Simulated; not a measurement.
# Random alloy of the zinc-blende GaP-InP line, x = 0.125 (64 atoms) under strain: runs compared

How stiff is random alloy of the zinc-blende GaP-InP line, x = 0.125 (64 atoms), and how do its levels respond to strain?

Computed with an electronic-structure code: Kohn-Sham DFT, PBEsol, PAW (set soft_2), plane waves.

### 1. The cell as built

The cell holds 64 atoms: 28 Ga, 32 P and 4 In. Cell: a = 11.133 Å, b = 11.133 Å, c = 11.133 Å, α = 90.0°, β = 90.0°, γ = 90.0°. It derives from GaP (zinc-blende GaP-InP) and InP, repeated 2×2×2. Zinc-blende GaP-InP: 64 atoms, 4 of 32 Ga sites given to In at random, cell and internal coordinates interpolated linearly between the end members (Vegard's rule); not relaxed, displaced by a Gaussian of 0.02 Å. Lattice constants are starting values near those of PBE.

Limits known from the start: Only the Γ point is sampled.

### 2. The reference run

The reference is a single point at the end of the relaxation.

Every strained cell starts from the geometry of this run, and its atoms are relaxed with the cell held.

Its input, with most atom lines left out:

```yaml
crystal:
  lattice:
    - [10.99845, 0.00159, 0.00106]
    - [0.00159, 11.00765, -0.00014]
    - [0.00106, -0.00014, 11.0054]
  atoms:
    - { symbol: Ga, position: [0.99977, 1.0, 0.99985] }
    - { symbol: P, position: [0.12462, 0.12328, 0.12621] }
    - { symbol: Ga, position: [0.99971, 0.24754, 0.24848] }
    - { symbol: P, position: [0.11633, 0.36805, 0.38121] }
    - { symbol: Ga, position: [0.25017, 0.99995, 0.25017] }
    - { symbol: P, position: [0.3755, 0.12392, 0.37384] }
    - { symbol: Ga, position: [0.24808, 0.24537, 0.00236] }
    [... atom lines 8 to 64 left out ...]
kpoints:
  mp_grid: { grid: [1, 1, 1] }
hamiltonian:
  xc: pbesol
scf:
  occupations: { method: fixed }
output:
  forces: true
  stress: true
  populations: true
  dos:
    method: { smearing: { sigma: 0.08 } }
    de: 0.1
    projected: { site_lists: { Ga: [Ga], In: [In], P: [P] } }
  eigenvalues: true
  write_density: true
  write_potential: true
  volumetric_format: npy
  elf: true
```

| Quantity | Value |
| --- | --- |
| free energy per atom | -2353.3032 eV/atom |
| r.m.s. force component | 0.00174 eV/Å |
| pressure | 0.002097 GPa |

Filled and empty levels are parted by 1.41 eV at Γ alone; the mesh holds the band edges only if they fold onto it, so the gap at this level can be narrower or closed, while semilocal functionals tend to narrow gaps against experiment.

### 3. The runs

Each row is one run, on 4 threads of Arm Neoverse V2, shared host. The free energy is the program's total, comparable only between runs with the same functional, potentials and atoms.

```csv
run,atoms,outcome,"ionic steps, all passes",free energy (eV),time,host memory (GiB)
Single point at the start,64,converged,-,-150609.116,11 s,1.6
Cell and atoms relaxed,64,converged,5,-150611.402,48 s,1.6
Single point at the relaxed geometry,64,converged,-,-150611.402,22 s,1.6
Volume -3 %,64,converged,2,-150611.073,24 s,1.6
Volume +3 %,64,converged,2,-150611.107,26 s,1.7
Volume -6 %,64,converged,2,-150610.006,27 s,1.6
Volume +6 %,64,converged,2,-150610.280,27 s,1.7
Volume -10 %,64,converged,2,-150607.217,25 s,1.5
Stretched by 1 % along x,64,converged,2,-150611.349,24 s,1.6
Compressed by 1 % along x,64,converged,2,-150611.348,24 s,1.6
Sheared by 2 % in xy,64,converged,3,-150611.295,41 s,1.6
```

In some runs the program notes that the SCF threshold is loose for the stress.

### 4. Pressure against volume

Atoms are relaxed at each volume, in the scaled cell.

```csv
volume change (%),volume (Å³/atom),energy change (meV/atom),pressure (GPa),largest move on relaxing (Å),bonds,gap (eV)
-10,18.737,65.38,11.06,0.01,128,1.22
-6,19.570,21.80,5.91,0.01,128,1.33
-3,20.194,5.14,2.73,0.00,128,1.39
+0,20.819,0.00,0.00,-,128,1.41
+3,21.443,4.61,-2.31,0.00,128,1.24
+6,22.068,17.52,-4.26,0.01,128,1.05
```

### 5. Uniaxial strain and shear

Stress (GPa, compression positive) less that of the relaxed cell, atoms relaxed:

```
                   strain      xx      yy      zz      xy  energy change (meV/atom)
 stretched by 1 % along x  -1.283  -0.585  -0.585  -0.001                      0.82
compressed by 1 % along x   1.305   0.631   0.630   0.001                      0.84
     sheared by 2 % in xy   0.013   0.014  -0.006  -1.291                      1.66
```

### 6. What came out

The bulk modulus, from the slope of pressure against ln V over the three points nearest the relaxed volume, is 84.0 GPa; a quadratic over all points gives a pressure derivative of about 4.7. The gap goes from 1.22 eV at the smallest volume to 1.05 eV at the largest, not monotonically (lowest 1.05, highest 1.41 eV), on the run's k-points. In the Cartesian axes of the cell, finite differences give C11 = 129, C12 = 60.8, C13 = 60.8 and C66 = 64.5 GPa (the shear of 2 % is the engineering strain, εxy = 0.01). The mean of C11, C12 and C13, which equals the bulk modulus in a cubic or isotropic solid, is 83.6 GPa: it agrees with the bulk modulus within 10 %.

**Limits.** Strains are finite and relaxations stop at the force tolerance of the input, which can leave moduli too stiff; they are those of a static cell at zero temperature. Volumes are changed with the cell's shape held, so in an anisotropic solid the modulus lies over the one under free hydrostatic load. The program notes that the SCF threshold of the relaxations is loose for the stress. The host structure and its lattice constant were typed by rule, without a check against the phase diagram.

The DFT runs together took 5 min of wall time.

[Logs are printed without paths, hosts, clocks, repeated set-up lines and the standing remarks that a program may print on its own settings, such as how far it seeks lower states.]

[Hosts, paths, dates, database ids (printed as entryN), source tags and the programs' standing remarks are cut or masked in the printed files.]
